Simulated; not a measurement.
# Hf2CCl2 MXene bilayer (AA) in a perpendicular field

Wanted: the out-of-plane response of the Hf2CCl2 MXene bilayer (AA). A positive field points along +c.

Program: an electronic-structure code. Level of theory: plane-wave DFT, r2SCAN-D4, built-in PAW. Results are calculated unless marked as measured.

This is a report of a sequence of runs, with most program output left out.

**1. The structure**

The cell holds 10 atoms: 4 Cl, 4 Hf and 2 C. Cell: a = 3.289 Å, b = 3.289 Å, c = 61.766 Å, α = 90.0°, β = 90.0°, γ = 120.0°. Regions: layer 1: Hf2CCl2 MXene, 5 atoms (2 Cl, 2 Hf and 1 C); layer 2: Hf2CCl2 MXene, 5 atoms (2 Cl, 2 Hf and 1 C). Vacuum lies along c.

**2. Relaxing the slab**

The starting cell is a guess, so the in-plane lattice and the atoms are relaxed first, with the slab cut off from its images along the normal.

Input file input.yaml:

```yaml
crystal:
  lattice:
    - [3.289, 0.0, 0.0]
    - [-1.6445, 2.848357553, 0.0]
    - [0.0, 0.0, 61.7656770306]
  atoms:
    - { symbol: Cl, position: [0.3333333333, 0.6666666667, 0.3756131417] }
    - { symbol: Hf, position: [0.6666666667, 0.3333333333, 0.4042482603] }
    - { symbol: C, position: [0.0, 0.0, 0.4252591491] }
    - { symbol: Hf, position: [0.3333333333, 0.6666666667, 0.4462700379] }
    - { symbol: Cl, position: [0.6666666667, 0.3333333333, 0.4749051565] }
    - { symbol: Cl, position: [0.3333333333, 0.6666666667, 0.5250948435] }
    - { symbol: Hf, position: [0.6666666667, 0.3333333333, 0.5537299621] }
    - { symbol: C, position: [0.0, 0.0, 0.5747408509] }
    - { symbol: Hf, position: [0.3333333333, 0.6666666667, 0.5957517397] }
    - { symbol: Cl, position: [0.6666666667, 0.3333333333, 0.6243868583] }
  periodic: [true, true, false]
kpoints:
  mp_grid: { grid: [12, 12, 1] }
hamiltonian:
  xc: r2scan
  dispersion: d4
scf:
  occupations: { method: fermi_dirac, width: 0.05 }
  convergence: { dr2_threshold: 1.0e-09 }
relax:
  f_tol: 0.004
  max_steps: 90
  cell: {}
output:
  write_potential: true
  write_density: true
  volumetric_format: npy
```

Command:

```sh
$ dft run input.yaml --threads 4 --pin off --max-ram 12288MiB --backend cpu --events-out ev --progress --plain --runs-dir out
```

The job ended after 4.7 min (4 threads of Arm Neoverse V1, shared host; peak memory 3.3 GiB; 18 min of CPU time).

Relaxation path:

| step | energy less that of the first step (eV) | largest force component (eV/Å) | volume (Å³) |
| --- | --- | --- | --- |
| 1 | 0.0000 | 2.2249 | 578.64 |
| 2 | -0.4294 | 2.3526 | 602.63 |
| 3 | -0.7328 | 0.4841 | 610.70 |
| 4 | -0.7512 | 0.0526 | 613.89 |
| 5 | -0.7516 | 0.0170 | 613.86 |
| 6 | -0.7516 | 0.0018 | 614.12 |
| 7* | -0.7529 | 0.0016 | 614.12 |

Relaxation steps marked * repeat the geometry before them on a plane-wave basis chosen anew for their cell, so energy and pressure can jump there.

The run keeps the 12 symmetry operations that it works with, so distortions that break them were not tested.

| cell as run | before | after | change |
| --- | --- | --- | --- |
| a (Å) | 3.289 | 3.388 | +3.0 % |
| b (Å) | 3.289 | 3.388 | +3.0 % |

The atoms that moved most (Å, along periodic axes as changes of fractional coordinates times the final cell, across vacuum about the mean position):

| atom | dx | dy | dz | length |
| --- | --- | --- | --- | --- |
| Hf9 | 0.000 | 0.000 | -0.226 | 0.226 |
| Hf2 | 0.000 | 0.000 | 0.226 | 0.226 |
| Cl1 | 0.000 | 0.000 | 0.215 | 0.215 |
| Cl10 | 0.000 | 0.000 | -0.215 | 0.215 |
| C3 | 0.000 | 0.000 | 0.090 | 0.090 |
| C8 | 0.000 | 0.000 | -0.090 | 0.090 |
| Hf4 | 0.000 | 0.000 | -0.045 | 0.045 |
| Hf7 | 0.000 | 0.000 | 0.045 | 0.045 |

The relaxed structure:

```cif
data_structure
_symmetry_space_group_name_H-M 'P 1'
_symmetry_Int_Tables_number 1
_cell_length_a 3.3883
_cell_length_b 3.3883
_cell_length_c 61.7657
_cell_angle_alpha 90.000
_cell_angle_beta 90.000
_cell_angle_gamma 120.000
_cell_volume 614.12
loop_
_atom_site_label
_atom_site_type_symbol
_atom_site_fract_x
_atom_site_fract_y
_atom_site_fract_z
_atom_site_occupancy
Cl1 Cl 0.33333 0.66667 0.37909 1
Hf2 Hf 0.66667 0.33333 0.40791 1
C3 C 0.00000 0.00000 0.42672 1
Hf4 Hf 0.33333 0.66667 0.44554 1
Cl5 Cl 0.66667 0.33333 0.47433 1
Cl6 Cl 0.33333 0.66667 0.52567 1
Hf7 Hf 0.66667 0.33333 0.55446 1
C8 C 0.00000 0.00000 0.57328 1
Hf9 Hf 0.33333 0.66667 0.59209 1
Cl10 Cl 0.66667 0.33333 0.62091 1
```

This step gave:

| Item | Value |
| --- | --- |
| energy at zero smearing | -67787.1010 eV |

The lattice constant a goes from 3.289 to 3.388 Å.

**3. Single point, field 0**

A sawtooth potential applies the field, turning back in the middle of the vacuum. With the dipole correction the typed value is the field outside the slab. The induced dipole is small, so the SCF threshold is tight.

The cell differs from the one that the last finished run ended in (c 61.766 → 32.936 Å).

Input file input.yaml:

```yaml
crystal:
  lattice:
    - [3.3883349735, 0.0, 0.0]
    - [-1.6941674868, 2.9343841636, 0.0]
    - [0.0, 0.0, 32.9363254659]
  atoms:
    - { symbol: Cl, position: [0.3333333333, 0.6666666667, 0.2732545259] }
    - { symbol: Hf, position: [0.6666666667, 0.3333333333, 0.3273069058] }
    - { symbol: C, position: [0.0, 0.0, 0.3625828271] }
    - { symbol: Hf, position: [0.3333333333, 0.6666666667, 0.3978679614] }
    - { symbol: Cl, position: [0.6666666667, 0.3333333333, 0.4518669728] }
    - { symbol: Cl, position: [0.3333333333, 0.6666666667, 0.5481330272] }
    - { symbol: Hf, position: [0.6666666667, 0.3333333333, 0.6021320386] }
    - { symbol: C, position: [0.0, 0.0, 0.6374171729] }
    - { symbol: Hf, position: [0.3333333333, 0.6666666667, 0.6726930942] }
    - { symbol: Cl, position: [0.6666666667, 0.3333333333, 0.7267454741] }
kpoints:
  mp_grid: { grid: [18, 18, 1] }
  band_path:
    path: [[0, 0, 0], [0.5, 0, 0], [0.33333333, 0.33333333, 0], [0, 0, 0]]
    npoints: 16
hamiltonian:
  xc: r2scan
  dispersion: d4
scf:
  occupations: { method: fermi_dirac, width: 0.05 }
  convergence: { dr2_threshold: 1.0e-10 }
efield:
  axis: 3
  dipole_correction: true
  ramp_position: 0.97
  ramp_width: 0.06
  amplitude: 0
output:
  dos: { projected: true, e_range: [-6, 5] }
  bader: true
  write_potential: true
  write_density: true
  volumetric_format: npy
  elf: true
```

The job ended after 2.3 min (4 threads; peak memory 2.3 GiB).

Numbers from this step:

```yaml
energy_at_zero_smearing: -67787.0871 eV
work_function_upper_face: 3.804 eV
dipole_along_the_normal: -3.55e-7 e·Å
```

Running mean over a fixed 2.6 Å (it still follows the layers) of the planar mean; the ramp of the sawtooth is left out. Electron's electrostatic potential energy less the Fermi level against z:

| z (Å) | electron's electrostatic potential energy less the Fermi level (eV) |
| --- | --- |
| 4 | 3.80 |
| 5 | 3.80 |
| 6 | 3.79 |
| 7 | 3.35 |
| 8 | -0.661 |
| 9 | -4.70 |
| 10 | -9.18 |
| 11 | -9.93 |
| 12 | -10.8 |
| 13 | -9.75 |
| 14 | -8.98 |
| 15 | -4.13 |
| 16 | -0.453 |
| 17 | -0.691 |
| 18 | -4.44 |
| 19 | -9.12 |
| 20 | -9.85 |
| 21 | -10.8 |
| 22 | -9.83 |
| 23 | -9.08 |
| 24 | -4.37 |
| 25 | -0.354 |
| 26 | 3.44 |
| 27 | 3.79 |
| 28 | 3.80 |
| 29 | 3.80 |

The density of states has structure finer than the step of the table below, so its rows give means over 0.25 eV, whole bins alone (the curve runs from -6 to 1.99 eV). Peaks (eV: height): -5.340: 16.9, -4.900: 11.3, -4.400: 9.07, -4.260: 21.1, -4.210: 13.4, -3.740: 17.2, 0.230: 4.84.

Density of states against energy, zero at the Fermi level; means over each step:

| energy (eV) | density of states (states/eV a cell) |
| --- | --- |
| -5.75 | 7.83 |
| -5.50 | 9.82 |
| -5.25 | 7.11 |
| -5.00 | 7.63 |
| -4.75 | 5.07 |
| -4.50 | 5.94 |
| -4.25 | 9.56 |
| -4.00 | 8.01 |
| -3.75 | 11.7 |
| -3.50 | 2.80 |
| -3.25 | 0.0313 |
| -3.00 | 0 |
| -2.75 | 0 |
| -2.50 | 0.368 |
| -2.25 | 1.28 |
| -2.00 | 1.43 |
| -1.75 | 1.60 |
| -1.50 | 1.78 |
| -1.25 | 2.08 |
| -1.00 | 2.81 |
| -0.75 | 1.79 |
| -0.50 | 1.22 |
| -0.25 | 0.923 |
| 0.00 | 1.71 |
| 0.25 | 3.63 |
| 0.50 | 2.15 |
| 0.75 | 2.91 |
| 1.00 | 2.77 |
| 1.25 | 2.27 |
| 1.50 | 2.05 |
| 1.75 | 2.05 |

Projected DOS per atom over height of the atomic layer and energy from the Fermi level. Layers: Cl Hf C Hf Cl Cl Hf C Hf Cl from below.

Ten even steps from '_' (0.00 states/eV) to '@' (2.31 states/eV), each cell a mean:
```
__..__..____..__..__
__..__..____..__..__
__::__::____::__::__
__::__::____::__::__
__::__::____::__::__
__..__..____..__..__
____________________
__..__..____..__..__
__::__::____::__::__
__..__..____..__..__
__..__..____..__..__
__..__..____..__..__
____________________
____________________
____________________
..::@@::....::@@::..
__--@@--....--@@--__
..::**::....::**::..
::..==..::::..==..::
--..::..----..::..--
@@..__..@@@@..__..@@
**______****______**
```
Columns: height of the atomic layer (Å) from 9 to 23.9 (not evenly spaced); rows upwards: energy from the Fermi level (eV) from -5.96 to 1.96.

The electronic bands at the labelled points (eV, zero at the Fermi level):

| point | band 67 | band 68 | band 69 | band 70 | band 71 | band 72 | band 73 | band 74 |
| --- | --- | --- | --- | --- | --- | --- | --- | --- |
| Γ | -3.37 | -3.37 | -0.02 | -0.02 | -0.02 | -0.02 | 0.74 | 0.76 |
| halfway | -3.65 | -3.64 | -1.53 | -1.50 | 1.09 | 1.21 | 1.27 | 1.28 |
| M | -3.52 | -3.51 | -2.52 | -2.49 | 2.50 | 2.51 | 3.05 | 3.28 |
| halfway | -3.73 | -3.72 | -1.33 | -1.29 | 1.76 | 1.79 | 2.39 | 2.42 |
| K | -3.68 | -3.68 | 0.49 | 0.59 | 0.89 | 0.89 | 0.91 | 0.91 |
| halfway | -3.98 | -3.98 | -0.98 | -0.90 | 0.01 | 0.01 | 2.11 | 2.30 |
| Γ | -3.37 | -3.37 | -0.02 | -0.02 | -0.02 | -0.02 | 0.74 | 0.76 |

ELF in the ca plane at fractional y = 0.333, with atoms of Hf and Cl within 0.2 Å of it. It is the smooth field of the valence electrons, not physical close to the nuclei.

Ten even steps from '0' (0.00) to '9' (0.89), each cell a mean:
```
00000000000002355312553244211379998510135531
00000000000000011126997323312698899830001112
00000000000000000038999513423786389940000003
00000000000000000037998413322697689840000003
00000000000001233214775224311489999720023321
00000000000013577521222354211158886300257752
00000000000136788851125764222112321001578875
00000000000146889852136764222101100001688885
00000000000025788731113564211125664100478873
```
Columns run along c (16.0 Å, from fractional 0.10 to 0.59 of the cell), rows up along a (3.4 Å). Atoms in or near the plane, at fractional coordinates: Hf at (0.33, 0.67), Cl at (0.45, 0.67).

Electrostatic potential energy in the ca plane at fractional y = 0.333, with atoms of Hf and Cl within 0.2 Å of it. With pseudopotentials it is smooth inside the atoms' cores, unlike the true potential.

Ten even steps from '0' (-40 eV) to '9' (10 eV), each cell a mean:
```
88888866799999999875446888888886679999999999
99988410379999999852113689998840038999999999
99997200069999999731111589999720006999999999
99998300169999999741112689998730017999999999
98888633589999999863224789888863368999999999
87778888899999998887667888777888899999999999
76678899999999988888889887667889999999999999
76668899999999888898899887666889999999999999
87778899999999988888788888777889999999999999
```
Columns run along c (16.0 Å, from fractional 0.38 to 0.86 of the cell; values clipped at the 3rd and 97th percentile), rows up along a (3.4 Å). Atoms in or near the plane, at fractional coordinates: Cl at (0.45, 0.67), Hf at (0.60, 0.67), Cl at (0.73, 0.67).

Valence density in the ca plane at fractional y = 0.333, with atoms of Hf and Cl within 0.2 Å of it. It is the smooth field of the valence electrons, not physical close to the nuclei.

Values in e/Å³, 5 rows by 16 columns, each cell a mean:
```
 0  0  0  0  0  0  0  5  1  0  0  1  1  0  0  0
 0  0  0  0  0  0  1 20  5  0  0  1  1  0  0  0
 0  0  0  0  0  0  0  5  1  0  0  1  1  0  0  0
 0  0  0  0  0  0  0  0  0  0  0  0  0  0  0  0
 0  0  0  0  0  0  0  0  0  1  0  0  0  0  0  0
```
Columns run along c (16.0 Å, from fractional 0.10 to 0.59 of the cell), rows up along a (3.4 Å). Atoms in or near the plane, at fractional coordinates: Hf at (0.33, 0.67), Cl at (0.45, 0.67).

The work function of the upper face is 3.80 eV.

**4. Single point, field 0.03 V/Å**

Edit input.yaml of step 3 so:

```diff
@@ -32,6 +32,4 @@
   ramp_width: 0.06
-  amplitude: 0
+  amplitude: 0.03
 output:
-  dos: { projected: true, e_range: [-6, 5] }
-  bader: true
   write_potential: true
@@ -39,2 +37 @@
   volumetric_format: npy
-  elf: true
```

Elapsed: 2 min, on 4 threads; peak memory 2.3 GiB.

The dipole is 0.0265 e·Å.

**5. Single point, field -0.03 V/Å**

Edit input.yaml of step 4 so:

```diff
@@ -32,3 +32,3 @@
   ramp_width: 0.06
-  amplitude: 0.03
+  amplitude: -0.03
 output:
```

Run time: 2.1 min. Hardware: 4 threads; peak memory 2.3 GiB; 8.2 min of CPU time.

The dipole is -0.0265 e·Å.

**6. Atoms held, field 0.15 V/Å**

Edit input.yaml of step 5 so:

```diff
@@ -30,5 +30,5 @@
   dipole_correction: true
-  ramp_position: 0.97
-  ramp_width: 0.06
-  amplitude: -0.03
+  ramp_position: 0.9611
+  ramp_width: 0.0777
+  amplitude: 0.15
 output:
```

The job ended after 2.1 min (4 threads; peak memory 2.3 GiB).

The dipole is 0.133 e·Å.

**7. Single point, field 0.25 V/Å**

Edit input.yaml of step 6 so:

```diff
@@ -32,3 +32,3 @@
   ramp_width: 0.0777
-  amplitude: 0.15
+  amplitude: 0.25
 output:
```

It took 2.3 min on 4 threads; peak memory 2.3 GiB; 9.1 min of CPU time.

The dipole is 0.221 e·Å.

**8. Single point, field -0.25 V/Å**

Edit input.yaml of step 7 so:

```diff
@@ -32,4 +32,6 @@
   ramp_width: 0.0777
-  amplitude: 0.25
+  amplitude: -0.25
 output:
+  dos: { projected: true, e_range: [-6, 5] }
+  bader: true
   write_potential: true
@@ -37 +39,2 @@
   volumetric_format: npy
+  elf: true
```

Run time: 2.6 min. Hardware: 4 threads; peak memory 2.3 GiB; 10 min of CPU time.

The dipole is -0.221 e·Å.

**9. Response, atoms held**

This step: plane-wave DFT, r2SCAN-D4, built-in PAW; response to a field along the normal, atoms held.

The dipoles give the slope, and the difference of two potentials shows where the field is screened.

Numbers from this step:

```yaml
equivalent_conductor_thickness_p_eps_0ae: 16.10 Å
distance_between_the_outer_atoms: 14.94 Å
```

Table of dipole of the cell by applied field:

| applied field (V/Å) | dipole of the cell (e·Å) |
| --- | --- |
| -0.250 | -0.221 |
| -0.030 | -0.0265 |
| 0.000 | -3.6e-7 |
| 0.030 | 0.0265 |
| 0.150 | 0.133 |
| 0.250 | 0.221 |

Local field over the applied field, running mean. From the potentials at -0.03 and 0.03 V/Å; running mean over 2.5 Å. Table of local field over applied field by z:

| z (Å) | local field over applied field |
| --- | --- |
| 4.5 | 1.000 |
| 5.0 | 0.999 |
| 5.5 | 0.996 |
| 6.0 | 0.986 |
| 6.5 | 0.954 |
| 7.0 | 0.874 |
| 7.5 | 0.735 |
| 8.0 | 0.566 |
| 8.5 | 0.400 |
| 9.0 | 0.272 |
| 9.5 | 0.186 |
| 10.0 | 0.135 |
| 10.5 | 0.109 |
| 11.0 | 0.0845 |
| 11.5 | 0.0429 |
| 12.0 | 0.0101 |
| 12.5 | 0.00191 |
| 13.0 | -4.0e-4 |
| 13.5 | -2.6e-4 |
| 14.0 | 0.00105 |
| 14.5 | -2.0e-4 |
| 15.0 | -0.00250 |
| 15.5 | -0.00307 |
| 16.0 | -0.00363 |
| 16.5 | -0.00407 |
| 17.0 | -0.00353 |
| 17.5 | -0.00302 |
| 18.0 | -0.00232 |
| 18.5 | 1.1e-4 |
| 19.0 | 9.9e-4 |
| 19.5 | -4.6e-4 |
| 20.0 | -1.5e-4 |
| 20.5 | 0.00231 |
| 21.0 | 0.0125 |
| 21.5 | 0.0486 |
| 22.0 | 0.0885 |
| 22.5 | 0.112 |
| 23.0 | 0.140 |
| 23.5 | 0.195 |
| 24.0 | 0.286 |
| 24.5 | 0.420 |
| 25.0 | 0.588 |
| 25.5 | 0.755 |
| 26.0 | 0.888 |
| 26.5 | 0.960 |
| 27.0 | 0.988 |
| 27.5 | 0.996 |
| 28.0 | 0.999 |
| 28.5 | 1.000 |

Electrons, planar mean, per unit field. Induced electron density against z:

z (Å), induced electron density (e/Å³ per V/Å) and a bar from the least value:
```
        5    0.00000 ###############
        6    0.00005 ###############
        7    0.00064 #################
        8    0.00353 ##############################
        9    0.00098 ###################
       10   -0.00078 ###########
       11    0.00096 ###################
       12    0.00019 ###############
       13   -0.00020 ##############
       14    0.00004 ###############
       15    0.00003 ###############
       16    0.00001 ###############
       17   -0.00001 ###############
       18   -0.00002 ###############
       19   -0.00007 ##############
       20    0.00018 ###############
       21   -0.00021 ##############
       22   -0.00117 #########
       23    0.00102 ###################
       24   -0.00118 #########
       25   -0.00334 
       26   -0.00055 ############
       27   -0.00005 ##############
       28    0.00000 ###############
```

By hand: between -0.03 and 0.03 V/Å the dipole changes by 0.05308 e·Å, a slope of 0.8847 e·Å²/V. A perfect conductor of thickness t has p = ε₀AEt, so t = 180.95 × 0.8847 / 9.943 = 16.10 Å (e/ε₀ = 180.95 V·Å, A in Å²).

The induced dipole is that of a conductor 16.10 Å thick.

**10. Field on, atoms free, field 0.1 V/Å**

This step: plane-wave DFT, r2SCAN-D4, built-in PAW.

Now the atoms may follow the field. A weak field makes forces of meV/Å to tens of meV/Å, so the force tolerance is set well below the usual one.

Edit input.yaml of step 8 so:

```diff
@@ -17,6 +17,3 @@
 kpoints:
-  mp_grid: { grid: [18, 18, 1] }
-  band_path:
-    path: [[0, 0, 0], [0.5, 0, 0], [0.33333333, 0.33333333, 0], [0, 0, 0]]
-    npoints: 16
+  mp_grid: { grid: [12, 12, 1] }
 hamiltonian:
@@ -32,6 +29,7 @@
   ramp_width: 0.0777
-  amplitude: -0.25
+  amplitude: 0.1
+relax:
+  f_tol: 0.001
+  max_steps: 60
 output:
-  dos: { projected: true, e_range: [-6, 5] }
-  bader: true
   write_potential: true
@@ -39,2 +37 @@
   volumetric_format: npy
-  elf: true
```

Wall time 2.6 min (4 threads); peak memory 1.9 GiB; 10 min of CPU time.

Hardly anything moved in the relaxation; the energy changed by under 0.2 meV an atom.

Numbers from this step:

```yaml
energy_at_zero_smearing: -67787.1068 eV
dipole_along_the_normal: 0.08897 e·Å
```

The relaxation took 5 steps and lowered the energy by 4.8e-5 eV; the largest force on the free atoms ends at 4.5e-4 eV/Å.

The dipole is 0.0890 e·Å.

**11. Field on, atoms free, field -0.1 V/Å**

The opposite sign, again from the field-free geometry; the difference of the two cancels what relaxes without a field.

Edit input.yaml of step 10 so:

```diff
@@ -29,3 +29,3 @@
   ramp_width: 0.0777
-  amplitude: 0.1
+  amplitude: -0.1
 relax:
```

It took 2.6 min on 4 threads; peak memory 1.9 GiB; 10 min of CPU time.

Hardly anything moved in the relaxation; the energy changed by under 0.2 meV an atom.

Numbers from this step:

```
dipole along the normal : -0.08897 e·Å
```

The relaxation took 5 steps and lowered the energy by 4.8e-5 eV; the largest force on the free atoms ends at 4.5e-4 eV/Å.

The dipole is -0.0890 e·Å.

(Part 1 of 2 ends here.)

[Logs are printed without paths, hosts, clocks, repeated set-up lines and the standing remarks that a program may print on its own settings, such as how far it seeks lower states.]

[Hosts, paths, dates, database ids (printed as entryN), source tags and the programs' standing remarks are cut or masked in the printed files.]

[Maps of the electrostatic potential energy from the program leave out the sawtooth potential of an applied field or a dipole correction, so their vacuum need not be flat; planar profiles and work functions include it.]

[The density of states shown here was stored with 400 of the rows of the run's finer table, so its peaks can read low, often by over a quarter, or be missed, and its means over a window can be off by a tenth or more.]
